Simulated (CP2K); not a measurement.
# Core excitations of 2-aminothiazole, part 2 of 2

Where do the core excitations of 2-aminothiazole lie (C K edge), and which settings decide that?

CP2K 2026.2; core excitations of 2-aminothiazole by linear-response TDDFT with core-valence separation.

So far. Step 2 (Geometry): The optimisation converged. Bond lengths (Å): N1–C2 1.383, C2–N3 1.312, C2–S6 1.754, N3–C4 1.379, C4–C5 1.368, C5–S6 1.733, N–H 1.015 to 1.017, C–H 1.085 to 1.088.

## Step 4: GW2X correction, C K edge

Level of this step: core excitations by linear-response TDDFT with core-valence separation, all-electron GAPW, PBEh(45%), GW2X correction of the core level (CP2K).

Changed: GW2X switched on. The orbitals of the earlier run with this functional and basis are copied in, so most of the SCF is skipped.

run.inp reads:

```
&GLOBAL
  PROJECT mol
  RUN_TYPE ENERGY
  PRINT_LEVEL LOW
  PREFERRED_DIAG_LIBRARY SCALAPACK
&END GLOBAL
&FORCE_EVAL
  &DFT
    BASIS_SET_FILE_NAME EMSL_BASIS_SETS
    POTENTIAL_FILE_NAME POTENTIAL
    AUTO_BASIS RI_XAS MEDIUM
    CHARGE 0
    &MGRID
      CUTOFF 300
      REL_CUTOFF 50
      NGRIDS 5
    &END MGRID
    &QS
      METHOD GAPW
    &END QS
    &POISSON
      PERIODIC NONE
      PSOLVER WAVELET
    &END POISSON
    &SCF
      SCF_GUESS RESTART
      EPS_SCF 1.0E-07
      MAX_SCF 60
    &END SCF
    &XC
      &XC_FUNCTIONAL
        &HYB_GGA_XC_PBEH
          _BETA 0.45
        &END HYB_GGA_XC_PBEH
      &END XC_FUNCTIONAL
      &HF
        FRACTION 0.45
        &MEMORY
          MAX_MEMORY 4800
        &END MEMORY
      &END HF
    &END XC
    &XAS_TDP
      &DONOR_STATES
        DEFINE_EXCITED BY_INDEX
        ATOM_LIST 2 4 5
        STATE_TYPES 1s 1s 1s
        N_SEARCH 10
        LOCALIZE
      &END DONOR_STATES
      TAMM_DANCOFF T
      N_EXCITED 30
      GRID C 150 200
      &KERNEL
        RI_REGION 3
        &XC_FUNCTIONAL
          &HYB_GGA_XC_PBEH
            _BETA 0.45
          &END HYB_GGA_XC_PBEH
        &END XC_FUNCTIONAL
        &EXACT_EXCHANGE
          FRACTION 0.45
        &END EXACT_EXCHANGE
      &END KERNEL
      &GW2X
      &END GW2X
    &END XAS_TDP
    &LOCALIZE
    &END LOCALIZE
  &END DFT
  &SUBSYS
    &CELL
      ABC 14 14 14
      PERIODIC NONE
    &END CELL
    &TOPOLOGY
      &CENTER_COORDINATES
      &END CENTER_COORDINATES
    &END TOPOLOGY
    &COORD
      N     2.072904    0.036650   -0.370554
      C     0.711580   -0.022554   -0.133866
      N    -0.027152    1.040542    0.081395
      C    -1.354059    0.682647    0.196702
      C    -1.639215   -0.650679    0.081585
      S    -0.176378   -1.533559   -0.206729
      H     2.619430   -0.776053   -0.104475
      H     2.484319    0.919641   -0.077718
      H    -2.095010    1.458743    0.379032
      H    -2.596418   -1.155380    0.154630
    &END COORD
    &KIND N
      BASIS_SET aug-cc-pVDZ
      POTENTIAL ALL
    &END KIND
    &KIND C
      BASIS_SET aug-cc-pVDZ
      POTENTIAL ALL
    &END KIND
    &KIND S
      BASIS_SET aug-cc-pVDZ
      POTENTIAL ALL
    &END KIND
    &KIND H
      BASIS_SET aug-cc-pVDZ
      POTENTIAL ALL
    &END KIND
  &END SUBSYS
&END FORCE_EVAL
```

Launch:

```
$ OMP_NUM_THREADS=2 cp2k.psmp -i run.inp -o run.out
```

Numbers of over 12 decimals in the logs are rounded to 6 here.

The program printed:

```text
 [... SCF ...]
 Total energy:                                              -624.093738
 [...]
  # Start of calculations for donor state of type 1s for atom   4 of kind C
    The following localized MO(s) have been associated with the donor state(s)
    based on the overlap with the components of a minimal STO basis:
                                             Spin   MO index     overlap(sum)
                                                1          5          0.99019
    The next best overlap for spin 1 is 0.00000 for MO with index    1
    Mulliken population analysis retricted to the associated MO(s) yields:
                                                  Spin  MO index     charge
                                                     1         5      0.990
    - GW2X correction for donor MO with spin  1 and MO index    5:
                             iteration                convergence (eV)
                                     1                       11.335653
                                     2                        2.138180
                                     3                        0.029806
                                     4                        0.000005
      Final GW2X shift for this donor MO (eV):   5.595755
    Calculations done:
    First singlet XAS excitation energy (eV):                287.813027
    Ionization potentials for XPS (GW2X):                    292.420880
  # Start of calculations for donor state of type 1s for atom   5 of kind C
    The following localized MO(s) have been associated with the donor state(s)
    based on the overlap with the components of a minimal STO basis:
                                             Spin   MO index     overlap(sum)
                                                1          6          0.98673
    The next best overlap for spin 1 is 0.00000 for MO with index    1
    Mulliken population analysis retricted to the associated MO(s) yields:
                                                  Spin  MO index     charge
                                                     1         6      0.986
    - GW2X correction for donor MO with spin  1 and MO index    6:
                             iteration                convergence (eV)
[...]
Final GW2X shift for this donor MO (eV):   5.215158
    Calculations done:
    First singlet XAS excitation energy (eV):                287.322031
    Ionization potentials for XPS (GW2X):                    291.857337
  # Computing the RI 3-center Exchange integrals for batch    2(/   2) of 1 atoms of kind: C
  # Start of calculations for donor state of type 1s for atom   2 of kind C
    The following localized MO(s) have been associated with the donor state(s)
    based on the overlap with the components of a minimal STO basis:
                                             Spin   MO index     overlap(sum)
                                                1          4          0.99822
    The next best overlap for spin 1 is 0.00000 for MO with index    1
    Mulliken population analysis retricted to the associated MO(s) yields:
                                                  Spin  MO index     charge
                                                     1         4      0.999
    - GW2X correction for donor MO with spin  1 and MO index    4:
                             iteration                convergence (eV)
[...]
3                        0.036144
                                     4                        0.000008
      Final GW2X shift for this donor MO (eV):   5.076966
    Calculations done:
    First singlet XAS excitation energy (eV):                288.462470
    Ionization potentials for XPS (GW2X):                    293.927717
  !===========================================================================!
  !     End of TDDFPT driven X-rays absorption spectroscopy calculations      !
  !===========================================================================!
 ENERGY| Total FORCE_EVAL ( QS ) energy [hartree]           -622.365631
```

The job ended after 37 s (2 threads of Arm Neoverse V1, shared host; peak memory 2.2 GiB).

The closing ENERGY line (-622.366 Ha) differs from the SCF total energy (-624.094 Ha); it is printed after the GW2X step and isn't used here.

Against PBEh(45%) in aug-cc-pVDZ, the leading lines move by +5.07 eV (C2, to 288.46), +5.59 eV (C4, to 287.81) and +5.21 eV (C5, to 287.32).

```csv
atom,GW2X shift (eV),core ionisation energy (eV),leading line (eV),term value (eV)
C2,5.08,293.93,288.46,5.47
C4,5.60,292.42,287.81,4.61
C5,5.22,291.86,287.32,4.54
```

## Step 5: Another basis, C K edge

Changed: basis from aug-cc-pVDZ to 6-31G*.

run.inp reads:

```
&GLOBAL
  PROJECT mol
  RUN_TYPE ENERGY
  PRINT_LEVEL LOW
  PREFERRED_DIAG_LIBRARY SCALAPACK
&END GLOBAL
&FORCE_EVAL
  &DFT
    BASIS_SET_FILE_NAME EMSL_BASIS_SETS
    POTENTIAL_FILE_NAME POTENTIAL
    AUTO_BASIS RI_XAS MEDIUM
    CHARGE 0
    &MGRID
      CUTOFF 300
      REL_CUTOFF 50
      NGRIDS 5
    &END MGRID
    &QS
      METHOD GAPW
    &END QS
    &POISSON
      PERIODIC NONE
      PSOLVER WAVELET
    &END POISSON
    &SCF
      SCF_GUESS ATOMIC
      EPS_SCF 1.0E-07
      MAX_SCF 60
    &END SCF
    &XC
      &XC_FUNCTIONAL
        &HYB_GGA_XC_PBEH
          _BETA 0.45
        &END HYB_GGA_XC_PBEH
      &END XC_FUNCTIONAL
      &HF
        FRACTION 0.45
        &MEMORY
          MAX_MEMORY 4800
        &END MEMORY
      &END HF
    &END XC
    &XAS_TDP
      &DONOR_STATES
        DEFINE_EXCITED BY_INDEX
        ATOM_LIST 2 4 5
        STATE_TYPES 1s 1s 1s
        N_SEARCH 10
        LOCALIZE
      &END DONOR_STATES
      TAMM_DANCOFF T
      N_EXCITED 30
      GRID C 150 200
      &KERNEL
        RI_REGION 3
        &XC_FUNCTIONAL
          &HYB_GGA_XC_PBEH
            _BETA 0.45
          &END HYB_GGA_XC_PBEH
        &END XC_FUNCTIONAL
        &EXACT_EXCHANGE
          FRACTION 0.45
        &END EXACT_EXCHANGE
      &END KERNEL
    &END XAS_TDP
    &LOCALIZE
    &END LOCALIZE
  &END DFT
  &SUBSYS
    &CELL
      ABC 14 14 14
      PERIODIC NONE
    &END CELL
    &TOPOLOGY
      &CENTER_COORDINATES
      &END CENTER_COORDINATES
    &END TOPOLOGY
    &COORD
      N     2.072904    0.036650   -0.370554
      C     0.711580   -0.022554   -0.133866
      N    -0.027152    1.040542    0.081395
      C    -1.354059    0.682647    0.196702
      C    -1.639215   -0.650679    0.081585
      S    -0.176378   -1.533559   -0.206729
      H     2.619430   -0.776053   -0.104475
      H     2.484319    0.919641   -0.077718
      H    -2.095010    1.458743    0.379032
      H    -2.596418   -1.155380    0.154630
    &END COORD
    &KIND N
      BASIS_SET 6-31G*
      POTENTIAL ALL
    &END KIND
    &KIND C
      BASIS_SET 6-31G*
      POTENTIAL ALL
    &END KIND
    &KIND S
      BASIS_SET 6-31G*
      POTENTIAL ALL
    &END KIND
    &KIND H
      BASIS_SET 6-31G*
      POTENTIAL ALL
    &END KIND
  &END SUBSYS
&END FORCE_EVAL
```

The program printed:

```text
 [... SCF ...]
 Total energy:                                              -624.027917
 [...]
  # Start of calculations for donor state of type 1s for atom   4 of kind C
    The following localized MO(s) have been associated with the donor state(s)
    based on the overlap with the components of a minimal STO basis:
                                             Spin   MO index     overlap(sum)
                                                1          5          0.99901
[...]
Mulliken population analysis retricted to the associated MO(s) yields:
                                                  Spin  MO index     charge
                                                     1         4      1.000
    Calculations done:
    First singlet XAS excitation energy (eV):                283.438995
  !===========================================================================!
  !     End of TDDFPT driven X-rays absorption spectroscopy calculations      !
  !===========================================================================!
 ENERGY| Total FORCE_EVAL ( QS ) energy [hartree]           -624.027917
```

Run time: 51 s. Hardware: 2 threads; peak memory 1.5 GiB; 79 s of CPU time.

Against PBEh(45%) in aug-cc-pVDZ, the leading lines move by +0.05 eV (C2, to 283.44), +0.03 eV (C4, to 282.25) and -0.02 eV (C5, to 282.09). The next line of C2 over the strength cut lies 2.20 eV higher, against 2.29.

```
                     atom  energy (eV)  states  strength, one atom
 C2 (bonded to 2 N and S)       283.44       1              0.0649
                                285.64       1              0.0391
                                288.13       1              0.0069
                                289.47       1              0.0070
C4 (bonded to C, N and H)       282.25       1              0.0520
                                285.06       1              0.0088
                                285.20       1              0.0070
                                286.76       1              0.0287
C5 (bonded to C, S and H)       282.09       1              0.0452
                                283.58       1              0.0347
                                285.95       1              0.0033
                                286.07       1              0.0140
```

## Step 6: Another input, C K edge

In this try the input is made faulty on purpose, to show what that does.

run.inp reads:

```
&GLOBAL
  PROJECT mol
  RUN_TYPE ENERGY
  PRINT_LEVEL LOW
  PREFERRED_DIAG_LIBRARY SCALAPACK
&END GLOBAL
&FORCE_EVAL
  &DFT
    BASIS_SET_FILE_NAME EMSL_BASIS_SETS
    POTENTIAL_FILE_NAME POTENTIAL
    AUTO_BASIS RI_XAS MEDIUM
    CHARGE 0
    &MGRID
      CUTOFF 300
      REL_CUTOFF 50
      NGRIDS 5
    &END MGRID
    &QS
      METHOD GAPW
    &END QS
    &POISSON
      PERIODIC NONE
      PSOLVER WAVELET
    &END POISSON
    &SCF
      SCF_GUESS RESTART
      EPS_SCF 1.0E-07
      MAX_SCF 60
    &END SCF
    &XC
      &XC_FUNCTIONAL
        &HYB_GGA_XC_PBEH
          _BETA 0.45
        &END HYB_GGA_XC_PBEH
      &END XC_FUNCTIONAL
      &HF
        FRACTION 0.45
        &MEMORY
          MAX_MEMORY 4800
        &END MEMORY
      &END HF
    &END XC
    &XAS_TDP
      &DONOR_STATES
        DEFINE_EXCITED BY_INDEX
        ATOM_LIST 2 4 5
        STATE_TYPES 1s 1s 1s
        N_SEARCH 10
        LOCALIZE
      &END DONOR_STATES
      TAMM_DANCOFF T
      N_EXCITED 30
      GRID C 10 15
      &KERNEL
        RI_REGION 3
        &XC_FUNCTIONAL
          &HYB_GGA_XC_PBEH
            _BETA 0.45
          &END HYB_GGA_XC_PBEH
        &END XC_FUNCTIONAL
        &EXACT_EXCHANGE
          FRACTION 0.45
        &END EXACT_EXCHANGE
      &END KERNEL
    &END XAS_TDP
    &LOCALIZE
    &END LOCALIZE
  &END DFT
  &SUBSYS
    &CELL
      ABC 14 14 14
      PERIODIC NONE
    &END CELL
    &TOPOLOGY
      &CENTER_COORDINATES
      &END CENTER_COORDINATES
    &END TOPOLOGY
    &COORD
      N     2.072904    0.036650   -0.370554
      C     0.711580   -0.022554   -0.133866
      N    -0.027152    1.040542    0.081395
      C    -1.354059    0.682647    0.196702
      C    -1.639215   -0.650679    0.081585
      S    -0.176378   -1.533559   -0.206729
      H     2.619430   -0.776053   -0.104475
      H     2.484319    0.919641   -0.077718
      H    -2.095010    1.458743    0.379032
      H    -2.596418   -1.155380    0.154630
    &END COORD
    &KIND N
      BASIS_SET aug-cc-pVDZ
      POTENTIAL ALL
    &END KIND
    &KIND C
      BASIS_SET aug-cc-pVDZ
      POTENTIAL ALL
    &END KIND
    &KIND S
      BASIS_SET aug-cc-pVDZ
      POTENTIAL ALL
    &END KIND
    &KIND H
      BASIS_SET aug-cc-pVDZ
      POTENTIAL ALL
    &END KIND
  &END SUBSYS
&END FORCE_EVAL
```

The program printed:

```text
 [... SCF ...]
 Total energy:                                              -624.093738
 [...]
  # Start of calculations for donor state of type 1s for atom   4 of kind C
    The following localized MO(s) have been associated with the donor state(s)
    based on the overlap with the components of a minimal STO basis:
                                             Spin   MO index     overlap(sum)
                                                1          5          0.99019
[...]
Mulliken population analysis retricted to the associated MO(s) yields:
                                                  Spin  MO index     charge
                                                     1         4      0.999
    Calculations done:
    First singlet XAS excitation energy (eV):                283.397841
  !===========================================================================!
  !     End of TDDFPT driven X-rays absorption spectroscopy calculations      !
  !===========================================================================!
 ENERGY| Total FORCE_EVAL ( QS ) energy [hartree]           -624.093738
```

The job ended after 24 s (2 threads; peak memory 1.9 GiB; 40 s of CPU time).

The input has a fault: the atomic grid of the kernel is far too coarse. Against PBEh(45%) in aug-cc-pVDZ, the leading lines move by +0.01 eV (C2, to 283.40), +0.01 eV (C4, to 282.23) and +0.01 eV (C5, to 282.12).

```
                     atom  energy (eV)  states  strength, one atom
 C2 (bonded to 2 N and S)       283.40       1              0.0651
                                285.69       1              0.0374
                                286.91       1              0.0015
                                287.87       1              0.0016
C4 (bonded to C, N and H)       282.23       1              0.0528
                                284.95       1              0.0072
                                285.04       1              0.0091
                                285.18       1              0.0065
C5 (bonded to C, S and H)       282.12       1              0.0457
                                283.68       1              0.0328
                                284.79       1              0.0118
                                285.86       1              0.0053
```

## Step 7: The C K edge level by level

```
           level  exact exchange (%)  C2 (eV)  C4 (eV)  C5 (eV)
       PBEh(45%)                  45   283.39   282.22   282.11
PBEh(45%) + GW2X                  45   288.46   287.81   287.32
```

Leading lines.

## Step 8: Outcome

```
C 1s ionisation energy, PBEh(45%) + GW2X  : C2 293.93, C4 292.42 and C5 291.86 eV
C K edge, leading lines, PBEh(45%) + GW2X : C2 288.46 eV, C4 287.81 eV and C5 287.32 eV
```

In words: At PBEh(45%) + GW2X the leading lines run from C5 (bonded to C, S and H) to C2 (bonded to 2 N and S) over 1.14 eV. Not shown: BHandHLYP at the C K edge, which gave a spurious low root or one that runs against the share of exact exchange. Lines are vertical, at one geometry, with no vibrational structure. GW2X ionisation energies and lines can be off by 1 to 2 eV either way, and a good line position may hide errors that cancel. These values hold no scalar relativity, about 0.1 eV for C 1s. Rydberg lines, and the discretised continuum above threshold, depend on the basis and the box.

[Banner, clock and machine lines of the logs are left out without a mark of their own.]

[Logs are printed without paths, hosts, clocks, repeated set-up lines and the standing remarks that a program may print on its own settings, such as how far it seeks lower states.]

[Hosts, paths, dates, database ids (printed as entryN), source tags and the programs' standing remarks are cut or masked in the printed files.]
